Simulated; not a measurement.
# Simulated STM of Nb(100)-(2x1) missing row, part 2 of 3

Wanted: filled- and empty-state images of Nb(100)-(2x1) missing row.

Plane-wave DFT, PBE, built-in PAW (the session's first sound run).

So far, work function, upper face (eV): step 2 (relaxing the slab) 3.58.

**3. Band densities for the images**

This step: plane-wave DFT, PBE, built-in PAW; Tersoff-Hamann images.

In the Tersoff-Hamann model the current follows the density of the states between the Fermi level and the bias, at the tip's place. That density is a faint tail, so the mesh is dense, empty bands are added and converged tightly, and narrow windows give the spectrum.

Contents of input.yaml:

```yaml
crystal:
  lattice:
    - [6.6, 0.0, 0.0]
    - [0.0, 3.3, 0.0]
    - [0.0, 0.0, 23.6]
  atoms:
    - { symbol: Nb, position: [0.0, 0.0, 0.3601694915] }
    - { symbol: Nb, position: [0.5, 0.0, 0.3601694915] }
    - { symbol: Nb, position: [0.25, 0.5, 0.4300847458] }
    - { symbol: Nb, position: [0.75, 0.5, 0.4300847458] }
    - { symbol: Nb, position: [0.0, 0.0, 0.4969611227] }
    - { symbol: Nb, position: [0.5, 0.0, 0.4995465248] }
    - { symbol: Nb, position: [0.2426331025, 0.5, 0.5704240289] }
    - { symbol: Nb, position: [0.7573668975, 0.5, 0.5704240289] }
    - { symbol: Nb, position: [0.0, 0.0, 0.6274865278] }
kpoints:
  mp_grid: { grid: [10, 18, 1] }
hamiltonian:
  xc: pbe
scf:
  occupations: { method: fermi_dirac, width: 0.05 }
  convergence: { dr2_threshold: 1.0e-09 }
  n_extra_bands: 20
efield:
  axis: 3
  dipole_correction: true
  ramp_position: 0.97
  ramp_width: 0.06
output:
  band_densities:
    - { e_range: [-0.05, 0] }
    - { e_range: [-0.4, 0] }
    - { e_range: [-1.2, 0] }
    - { e_range: [0, 0.05] }
    - { e_range: [0, 0.4] }
    - { e_range: [0, 1.2] }
    - { e_range: [-2.0, -1.8] }
    - { e_range: [-1.8, -1.6] }
    - { e_range: [-1.6, -1.4] }
    - { e_range: [-1.4, -1.2] }
    - { e_range: [-1.2, -1.0] }
    - { e_range: [-1.0, -0.8] }
    - { e_range: [-0.8, -0.6] }
    - { e_range: [-0.6, -0.4] }
    - { e_range: [-0.4, -0.2] }
    - { e_range: [-0.2, 0.0] }
    - { e_range: [0.0, 0.2] }
    - { e_range: [0.2, 0.4] }
    - { e_range: [0.4, 0.6] }
    - { e_range: [0.6, 0.8] }
    - { e_range: [0.8, 1.0] }
    - { e_range: [1.0, 1.2] }
    - { e_range: [1.2, 1.4] }
    - { e_range: [1.4, 1.6] }
    - { e_range: [1.6, 1.8] }
    - { e_range: [1.8, 2.0] }
  band_residual_tolerance: 0.0001
  dos: { projected: true, e_range: [-5, 4] }
  write_potential: true
  write_density: true
  volumetric_format: npy
```

The run is started by

```console
$ dft run input.yaml --threads 2 --pin off --max-ram 3072MiB --backend cpu --events-out ev --progress --plain --runs-dir out
```

Numbers of over 12 decimals in the logs are rounded to 6 here.

The log of the run:

```text
[...]
Crystal: 9 atoms, lattice volume = 514.008 Å³
Basis set: ecut = 420 eV, 10107 PW (Γ)
Bands: 79, of which v1, the nominal top of the filled ones, is band 59 counted from 1 (58 counted from 0)
Symmetry: 4 space group operations
[...]
k-points: 60 of 180
[...]
SCF iter   1: F=—  HF=-40963.813894 eV  |F-HF|=—  |Δ(HF+E_count)|=         —  Δρ=7.55e-3  dr2=4.62e0  ethr=1.77e-3  p=0.011 e·Å  D=3.84e-3 V/Å  ΔV_dip=-0.09 eV  dr2_dipole=1.22e0  V_vac-E_F(+/−)=3.89/3.98 eV  ⟨swp⟩=9.1  Hψ=21697  notcnv=0  defer=121
[...]
SCF iter  11: F=-40963.683636 eV  HF=-40963.683636 eV  |F-HF|=4.37e-11  |Δ(HF+E_count)|=   1.47e-9  Δρ=2.06e-7  dr2=5.17e-10  ethr=1.00e-12  p=0.019 e·Å  D=6.51e-3 V/Å  ΔV_dip=-0.15 eV  dr2_dipole=3.96e-11  V_vac-E_F(+/−)=3.55/3.71 eV  ⟨swp⟩=17.4  Hψ=21232  notcnv=0
SCF 1 converged in 11 iterations: F = -40963.683636 eV  dr2 = 5.17e-10
[...]
NSCF: frozen V_eff on 13 k-points
efield: sawtooth ramp at fractional position 0.9700 (kept from the solve that this one continues, or follows in the run), width 0.0600; the density the first Hamiltonian is built on has a dipole p = 0.019 e·Å; the dipole correction subtracts the counter field D = 6.51e-3 V/Å, which shifts the + side's vacuum level by -0.15 eV against the − side's; the planar-averaged density in the ramp window peaks in size at 6.8e-7 e/Å³
[...]
SCF converged after 11 iterations
Free energy (F): -40963.683636 eV
[...]
Internal energy: -40963.584629 eV  (E = F + TS)
E sigma→0 (E₀):  -40963.634133 eV
Entropy (-TS):   -0.099006 eV (-11.001 meV/atom)
Fermi energy:    3.302301 eV
Dipole field:    D = 0.006509 V/Å  (p = 0.018489 e·Å, saw-weighted, corrected)
Work function:   Φ+ = 3.5523 eV   Φ− = 3.7059 eV
[...]
--- Band table (eV; the first three rows and the last of 60) ---
  k-point 0: bands = [... 55 lower, 3.2548, 3.3983, 3.4602, 3.4655, 3.4805, 3.7168, 3.7549, 3.7695, ... 16 higher]
  k-point 1: bands = [... 55 lower, 3.3026, 3.3635, 3.4386, 3.4872, 3.4895, 3.5583, 3.8353, 3.8572, ... 16 higher]
  k-point 2: bands = [... 55 lower, 3.1694, 3.3082, 3.3133, 3.5067, 3.6193, 3.7361, 3.8674, 3.9694, ... 16 higher]
  k-point 59: bands = [... 55 lower, 2.9146, 3.0659, 3.2539, 3.3748, 3.4182, 3.5849, 3.6199, 4.1343, ... 16 higher]
--- Band densities, each state counted as filled ---
  window                                       electrons  max residual (eV)  cut levels
  e_range: [-0.05, 0]                           0.500000             3.7e-6           0
  e_range: [-0.4, 0]                            4.444444             4.1e-6           0
  e_range: [-1.2, 0]                           14.566667             4.1e-6           0
  e_range: [0, 0.05]                            0.555556             5.0e-6           0
  e_range: [0, 0.4]                             5.300000             1.5e-5           0
  e_range: [0, 1.2]                            13.600000             4.6e-5           0
  e_range: [-2, -1.8]                           2.477778             3.0e-6           0
  e_range: [-1.8, -1.6]                         2.866667             3.3e-6           0
  e_range: [-1.6, -1.4]                         3.822222             3.2e-6           0
  e_range: [-1.4, -1.2]                         2.900000             2.3e-6           0
  e_range: [-1.2, -1]                           2.544444             2.6e-6           0
  e_range: [-1, -0.8]                           2.277778             2.6e-6           0
  e_range: [-0.8, -0.6]                         2.566667             3.0e-6           0
  e_range: [-0.6, -0.4]                         2.733333             3.3e-6           0
  e_range: [-0.4, -0.2]                         2.222222             3.4e-6           0
  e_range: [-0.2, 0]                            2.222222             4.1e-6           0
  e_range: [0, 0.2]                             2.811111             1.0e-5           0
  e_range: [0.2, 0.4]                           2.488889             1.5e-5           0
  e_range: [0.4, 0.6]                           2.622222             4.6e-5           0
  e_range: [0.6, 0.8]                           1.977778             3.3e-5           0
  e_range: [0.8, 1]                             2.033333             4.4e-5           0
  e_range: [1, 1.2]                             1.666667             3.5e-5           0
  e_range: [1.2, 1.4]                           1.533333             3.3e-5           0
  e_range: [1.4, 1.6]                           2.422222             3.3e-5           0
  e_range: [1.6, 1.8]                           1.333333             3.3e-5           0
  e_range: [1.8, 2]                             2.855556             3.5e-5           0
```

It took 7.7 min on 2 threads of Arm Neoverse N1, shared host; peak memory 2.5 GiB.

Numbers from this step:

```
energy at zero smearing        : -40963.6341 eV
work function, upper face      : 3.552 eV
work function, lower face      : 3.706 eV
dipole along the normal        : 0.01849 e·Å
decay constant at -0.05 V      : 0.9832 Å⁻¹
decay constant at -0.4 V       : 1.014 Å⁻¹
decay constant at -1.2 V       : 1.050 Å⁻¹
decay constant at +0.05 V      : 1.035 Å⁻¹
decay constant at +0.4 V       : 0.9304 Å⁻¹
decay constant at +1.2 V       : 0.8793 Å⁻¹
step between the vacuum levels : -0.1536 eV
```

Tip height over the top atom over a1 and a2. Constant current at the density 3.945e-06 e/Å^3, sample bias +0.05 V.

Ten even steps from '_' (2.92 Å) to '@' (4.35 Å):
```
@@@@@@%%%%##**++--::______..--==++####%%@@@@@@
@@@@@@%%%%##**++==::______..--==++####%%@@@@@@
@@@@@@%%%%##**++==::..____..--==**####%%@@@@@@
@@@@@@%%%%##**++==::..____..--==**##%%%%@@@@@@
@@@@@@%%%%##**++==::..____..--==**##%%%%@@@@@@
@@@@@@@@%%##**++==::..____..--++**##%%%%@@@@@@
@@@@@@@@%%##**++==::..____::--++**##%%%%@@@@@@
@@@@@@@@%%##**++==::..____::--++**##%%%%@@@@@@
@@@@@@@@%%####++==--..____::--++**##%%%%@@@@@@
@@@@@@@@%%####++==--..____::--++**##%%@@@@@@@@
@@@@@@@@%%%%##++==--..____::--++**##%%@@@@@@@@
@@@@@@@@%%%%##++==--..____::--++**##%%@@@@@@@@
@@@@@@@@%%%%##++==--..____::--++**##%%@@@@@@@@
@@@@@@@@%%####++==--..____::--++**##%%@@@@@@@@
@@@@@@@@%%####++==--..____::--++**##%%%%@@@@@@
@@@@@@@@%%##**++==::..____::--++**##%%%%@@@@@@
@@@@@@@@%%##**++==::..____::--++**##%%%%@@@@@@
@@@@@@@@%%##**++==::..____..--++**##%%%%@@@@@@
@@@@@@%%%%##**++==::..____..--==**##%%%%@@@@@@
@@@@@@%%%%##**++==::..____..--==**##%%%%@@@@@@
@@@@@@%%%%##**++==::..____..--==**####%%@@@@@@
@@@@@@%%%%##**++==::______..--==++####%%@@@@@@
@@@@@@%%%%##**++--::______..--==++####%%@@@@@@
@@@@@@%%%%##**++--::______..--==++####%%@@@@@@
```
Columns: a1 from 0 to 0.978; rows upwards: a2 from 0 to 0.958.

Tip height over the top atom over a1 and a2. Constant current at the density 2.527e-04 e/Å^3, sample bias +1.2 V.

Values in Å, 12 rows by 16 columns, each cell a mean:
```
4.27 4.25 4.17 4.07 3.92 3.73 3.55 3.39 3.36 3.49 3.66 3.86 4.02 4.14 4.23 4.27
4.28 4.25 4.18 4.07 3.92 3.74 3.56 3.40 3.37 3.49 3.67 3.86 4.03 4.14 4.23 4.27
4.28 4.26 4.19 4.08 3.93 3.75 3.57 3.41 3.39 3.51 3.68 3.87 4.03 4.15 4.24 4.28
4.29 4.26 4.19 4.09 3.94 3.76 3.58 3.42 3.40 3.52 3.69 3.88 4.04 4.16 4.25 4.28
4.29 4.27 4.20 4.09 3.95 3.76 3.59 3.44 3.41 3.53 3.70 3.89 4.05 4.16 4.25 4.29
4.30 4.27 4.20 4.10 3.95 3.77 3.59 3.44 3.42 3.53 3.70 3.89 4.05 4.17 4.25 4.29
4.30 4.27 4.20 4.10 3.95 3.77 3.59 3.44 3.42 3.53 3.70 3.89 4.05 4.17 4.25 4.29
4.29 4.27 4.19 4.09 3.94 3.76 3.58 3.43 3.41 3.53 3.69 3.88 4.04 4.16 4.25 4.29
4.29 4.26 4.19 4.08 3.94 3.75 3.57 3.42 3.39 3.51 3.68 3.88 4.04 4.16 4.24 4.28
4.28 4.25 4.18 4.08 3.93 3.74 3.56 3.40 3.38 3.50 3.67 3.87 4.03 4.15 4.24 4.27
4.27 4.25 4.18 4.07 3.92 3.73 3.55 3.39 3.37 3.49 3.67 3.86 4.02 4.14 4.23 4.27
4.27 4.25 4.17 4.07 3.92 3.73 3.55 3.38 3.36 3.49 3.66 3.86 4.02 4.14 4.23 4.26
```
Columns: a1 from 0 to 0.978; rows upwards: a2 from 0 to 0.958.

Tip height over the top atom over a1 and a2. Constant current at the density 1.071e-03 e/Å^3, sample bias -1.2 V.

Values in Å, 12 rows by 16 columns, each cell a mean:
```
2.79 2.76 2.68 2.56 2.37 2.13 1.88 1.67 1.63 1.80 2.04 2.29 2.50 2.64 2.74 2.78
2.80 2.77 2.69 2.56 2.38 2.13 1.89 1.67 1.64 1.81 2.04 2.30 2.51 2.65 2.75 2.80
2.82 2.79 2.70 2.57 2.38 2.14 1.89 1.68 1.65 1.81 2.05 2.31 2.51 2.66 2.77 2.81
2.84 2.81 2.72 2.58 2.39 2.14 1.90 1.69 1.65 1.82 2.05 2.31 2.52 2.68 2.79 2.83
2.85 2.82 2.73 2.59 2.40 2.15 1.90 1.69 1.66 1.82 2.05 2.32 2.53 2.68 2.80 2.84
2.86 2.82 2.73 2.59 2.40 2.15 1.90 1.69 1.66 1.82 2.06 2.32 2.53 2.69 2.80 2.85
2.85 2.82 2.73 2.59 2.40 2.15 1.90 1.69 1.66 1.82 2.05 2.32 2.53 2.69 2.80 2.85
2.85 2.81 2.72 2.59 2.39 2.14 1.90 1.69 1.66 1.82 2.05 2.31 2.53 2.68 2.79 2.84
2.83 2.80 2.71 2.58 2.39 2.14 1.90 1.68 1.65 1.81 2.05 2.31 2.52 2.67 2.78 2.82
2.81 2.78 2.70 2.57 2.38 2.13 1.89 1.68 1.64 1.81 2.04 2.30 2.51 2.66 2.76 2.81
2.79 2.77 2.68 2.56 2.37 2.13 1.89 1.67 1.64 1.80 2.04 2.30 2.50 2.64 2.75 2.79
2.78 2.76 2.68 2.55 2.37 2.13 1.88 1.67 1.63 1.80 2.04 2.29 2.50 2.64 2.74 2.78
```
Columns: a1 from 0 to 0.978; rows upwards: a2 from 0 to 0.958.

Tip height over the top atom over a1 and a2. Constant current at the density 4.875e-05 e/Å^3, sample bias -1.2 V.

Values in Å, 12 rows by 16 columns, each cell a mean:
```
4.24 4.22 4.16 4.06 3.92 3.75 3.58 3.43 3.41 3.53 3.69 3.87 4.02 4.12 4.20 4.24
4.25 4.23 4.16 4.06 3.93 3.75 3.59 3.44 3.41 3.53 3.69 3.87 4.02 4.13 4.21 4.25
4.26 4.24 4.17 4.07 3.93 3.76 3.59 3.44 3.42 3.53 3.70 3.88 4.03 4.14 4.22 4.25
4.27 4.24 4.18 4.08 3.94 3.77 3.60 3.45 3.42 3.54 3.70 3.89 4.04 4.15 4.23 4.26
4.27 4.25 4.18 4.09 3.95 3.77 3.60 3.45 3.43 3.54 3.71 3.89 4.04 4.15 4.23 4.27
4.28 4.25 4.19 4.09 3.95 3.77 3.60 3.45 3.43 3.55 3.71 3.89 4.04 4.16 4.24 4.27
4.28 4.25 4.19 4.09 3.95 3.77 3.60 3.45 3.43 3.55 3.71 3.89 4.04 4.15 4.24 4.27
4.27 4.25 4.18 4.08 3.94 3.77 3.60 3.45 3.43 3.54 3.71 3.89 4.04 4.15 4.23 4.27
4.26 4.24 4.17 4.08 3.94 3.76 3.59 3.44 3.42 3.54 3.70 3.88 4.03 4.14 4.22 4.26
4.25 4.23 4.17 4.07 3.93 3.76 3.59 3.44 3.42 3.53 3.69 3.87 4.02 4.13 4.21 4.25
4.25 4.22 4.16 4.06 3.92 3.75 3.58 3.43 3.41 3.53 3.69 3.87 4.02 4.13 4.21 4.24
4.24 4.22 4.15 4.06 3.92 3.75 3.58 3.43 3.41 3.52 3.69 3.87 4.01 4.12 4.20 4.24
```
Columns: a1 from 0 to 0.978; rows upwards: a2 from 0 to 0.958.

Density over a1 and a2. Constant height 4 Å over the top atom, sample bias -0.4 V.

Values in units of 1e-5 e/Å³, 12 rows by 16 columns, each cell a mean:
```
6.3 5.9 5.0 3.9 2.7 1.8 1.2 0.8 0.7 1.0 1.5 2.4 3.5 4.6 5.6 6.2
6.4 6.0 5.0 3.9 2.8 1.8 1.2 0.8 0.7 1.0 1.5 2.4 3.5 4.6 5.7 6.3
6.5 6.1 5.1 4.0 2.8 1.8 1.2 0.8 0.8 1.0 1.6 2.5 3.6 4.7 5.8 6.4
6.6 6.2 5.2 4.1 2.9 1.9 1.2 0.8 0.8 1.0 1.6 2.5 3.6 4.8 5.9 6.5
6.7 6.3 5.3 4.1 2.9 1.9 1.2 0.8 0.8 1.1 1.6 2.5 3.7 4.9 6.0 6.6
6.8 6.4 5.3 4.1 2.9 1.9 1.2 0.8 0.8 1.1 1.6 2.5 3.7 4.9 6.1 6.7
6.8 6.4 5.3 4.1 2.9 1.9 1.2 0.8 0.8 1.1 1.6 2.5 3.7 4.9 6.1 6.7
6.7 6.3 5.3 4.1 2.9 1.9 1.2 0.8 0.8 1.0 1.6 2.5 3.7 4.9 6.0 6.6
6.6 6.2 5.2 4.0 2.8 1.8 1.2 0.8 0.8 1.0 1.6 2.5 3.6 4.8 5.9 6.5
6.4 6.0 5.1 3.9 2.8 1.8 1.2 0.8 0.7 1.0 1.5 2.4 3.5 4.7 5.8 6.3
6.3 5.9 5.0 3.9 2.8 1.8 1.2 0.8 0.7 1.0 1.5 2.4 3.5 4.6 5.7 6.2
6.2 5.9 4.9 3.9 2.7 1.8 1.2 0.8 0.7 1.0 1.5 2.4 3.5 4.6 5.6 6.2
```
Columns: a1 from 0 to 0.978; rows upwards: a2 from 0 to 0.958.

Table of local density of states 4 A over the top atom by energy, zero at the Fermi level; values in e/(Å³ eV):

```tsv
energy (eV)	mean over the cell	over Nb (atom 9)
-1.90	2.4e-5	4.4e-5
-1.70	1.5e-5	2.3e-5
-1.50	9.4e-6	9.8e-6
-1.30	1.5e-5	1.2e-5
-1.10	2.3e-5	2.2e-5
-0.90	1.7e-5	1.6e-5
-0.70	1.4e-5	2.2e-5
-0.50	2.3e-5	3.9e-5
-0.30	8.4e-5	1.6e-4
-0.10	8.4e-5	1.5e-4
-0.03	1.2e-4	2.3e-4
0.03	7.9e-5	1.4e-4
0.10	2.2e-4	3.9e-4
0.30	9.7e-5	1.6e-4
0.50	9.6e-5	1.4e-4
0.70	1.5e-4	1.9e-4
0.90	2.2e-4	2.9e-4
1.10	4.9e-4	9.1e-4
1.30	0.00101	0.00195
1.50	0.00130	0.00252
1.70	2.9e-4	6.2e-4
1.90	5.4e-4	0.00117
```

States from -0.4 to 0 eV. The planar mean of the window's density by height over the top atom:

```tsv
height over the top atom (Å)	planar mean of the window's density (e/Å³)
1.50	0.00376
1.75	0.00248
2.00	0.00160
2.25	0.00102
2.50	6.4e-4
2.75	4.0e-4
3.00	2.5e-4
3.25	1.5e-4
3.50	9.2e-5
3.75	5.6e-5
4.00	3.4e-5
4.25	2.0e-5
4.50	1.2e-5
4.75	7.2e-6
5.00	4.3e-6
5.25	2.5e-6
5.50	1.5e-6
5.75	8.8e-7
6.00	5.2e-7
6.25	3.0e-7
6.50	1.8e-7
6.75	1.0e-7
7.00	6.1e-8
```

Projected DOS per atom over height of the atomic layer and energy from the Fermi level. Layers: Nb2 Nb2 Nb2 Nb2 Nb from below.

Ten even steps from '_' (0.03 states/eV) to '@' (2.70 states/eV), each cell a mean:
```
--++++++==
--++++++--
##==--==++
++::::::**
==..::::**
++::::==--
@@::--==--
@@----==++
++----==**
##--==++**
++----==**
++++==****
++****####
++++==++++
======--::
==++====--
::++++==--
..====::..
__......__
__________
__________
__________
```
Columns: height of the atomic layer (Å) from 8.5 to 14.8 (not evenly spaced); rows upwards: energy from the Fermi level (eV) from -4.97 to 2.87.

Band density in the ca plane at fractional y = 0.000, with atoms of Nb within 0.2 Å of it.

Ten steps, logarithmic in the rise over the least value, from '0' (0.00 × 1e-2 Å⁻³) to '9' (1.47 × 1e-2 Å⁻³), each cell a mean:
```
00001234567889985335777753456898754321100000
00001234567888864345776753457778754321100000
00001234556676653344544543356666654321000000
00001234456665543333334443445555443211000000
00001234455555443333323444444444432110000000
00011234556655543233433555433333321100000000
00011234567776764335664765433322211000000000
00011234567899985335787875332221110000000000
00011234678899996323688753333221100000000000
00011234678899986334788864333221100000000000
00011234567888875335776775432222110000000000
00011234566665554234543565433333221100000000
00001234555555443233323454434444332110000000
00001234455655443333323444445554433211000000
00001234556666543344444543455655543221000000
00001234566777754345665653456767654321000000
00001234567889975335777753457888754321100000
00001234568889996323677743456898654321100000
```
Columns run along c (16.0 Å, from fractional 0.16 to 0.84 of the cell), rows up along a (6.6 Å). Atoms in or near the plane, at fractional coordinates: Nb at (0.36, 0.00), Nb at (0.36, 0.50), Nb at (0.50, 0.00), Nb at (0.50, 0.50), Nb at (0.63, 0.00).

Band density in the ca plane at fractional y = 0.000, with atoms of Nb within 0.2 Å of it.

Ten steps, logarithmic in the rise over the least value, from '0' (0.00 Å⁻³) to '9' (0.11 Å⁻³), each cell a mean:
```
00000123568999997655788854467899754321000000
00000123467889887666778755567899754321000000
00000123456777665566666655567887654321000000
00000122345565544556656665567776543211000000
00000122345555544455555565566665432110000000
00000122345555554445555566666554321100000000
00000123456777765555665666655443211000000000
00000123467899886656788876555432210000000000
00000123468999997655788865554432110000000000
00000123467999987655788865554432110000000000
00000123456788876556777776555443211000000000
00000122345666655445554666655544321100000000
00000122345555544445555566666655432110000000
00000122345555544455555665566766543210000000
00000123455666655556666655567777643211000000
00000123456788876666777755567888754321000000
00000123468999987656788754567899854321000000
00000123568999997654688743457999754321000000
```
Columns run along c (16.0 Å, from fractional 0.16 to 0.84 of the cell), rows up along a (6.6 Å). Atoms in or near the plane, at fractional coordinates: Nb at (0.36, 0.00), Nb at (0.36, 0.50), Nb at (0.50, 0.00), Nb at (0.50, 0.50), Nb at (0.63, 0.00).

Band density in the ca plane at fractional y = 0.000, with atoms of Nb within 0.2 Å of it.

Values in Å⁻³, 10 rows by 16 columns, each cell a mean:
```
0.00 0.00 0.01 0.06 0.22 0.17 0.06 0.11 0.11 0.04 0.17 0.23 0.03 0.00 0.00 0.00
0.00 0.00 0.01 0.03 0.08 0.07 0.05 0.07 0.05 0.05 0.11 0.09 0.02 0.00 0.00 0.00
0.00 0.00 0.01 0.02 0.05 0.05 0.04 0.06 0.04 0.04 0.06 0.03 0.01 0.00 0.00 0.00
0.00 0.00 0.01 0.03 0.11 0.10 0.05 0.09 0.09 0.05 0.03 0.01 0.00 0.00 0.00 0.00
0.00 0.00 0.01 0.06 0.25 0.19 0.05 0.14 0.17 0.04 0.02 0.01 0.00 0.00 0.00 0.00
0.00 0.00 0.01 0.06 0.23 0.17 0.05 0.14 0.17 0.04 0.02 0.01 0.00 0.00 0.00 0.00
0.00 0.00 0.01 0.03 0.08 0.07 0.05 0.07 0.06 0.04 0.04 0.02 0.00 0.00 0.00 0.00
0.00 0.00 0.01 0.02 0.05 0.04 0.04 0.06 0.04 0.04 0.07 0.04 0.01 0.00 0.00 0.00
0.00 0.00 0.01 0.04 0.12 0.10 0.06 0.08 0.07 0.05 0.13 0.13 0.02 0.00 0.00 0.00
0.00 0.00 0.01 0.07 0.25 0.19 0.05 0.11 0.11 0.04 0.17 0.24 0.03 0.00 0.00 0.00
```
Columns run along c (16.0 Å, from fractional 0.16 to 0.84 of the cell), rows up along a (6.6 Å). Atoms in or near the plane, at fractional coordinates: Nb at (0.36, 0.00), Nb at (0.36, 0.50), Nb at (0.50, 0.00), Nb at (0.50, 0.50), Nb at (0.63, 0.00).

By hand: a state at energy E under a flat barrier decays with κ = 0.512 √(barrier in eV) Å⁻¹. For the window at +0.05 V the mean barrier is 3.55 − (+0.03) = 3.53 eV, so κ = 0.96 Å⁻¹ for states at the zone centre; the fit gives 1.03 Å⁻¹. It is larger, as for states with momentum along the surface, which decay faster.

Over the biases and setpoints the corrugation runs from 0.88 to 1.7 Å.

(Part 2 of 3 ends here.)

[Logs are printed without paths, hosts, clocks, repeated set-up lines and the standing remarks that a program may print on its own settings, such as how far it seeks lower states.]

[Hosts, paths, dates, database ids (printed as entryN), source tags and the programs' standing remarks are cut or masked in the printed files.]
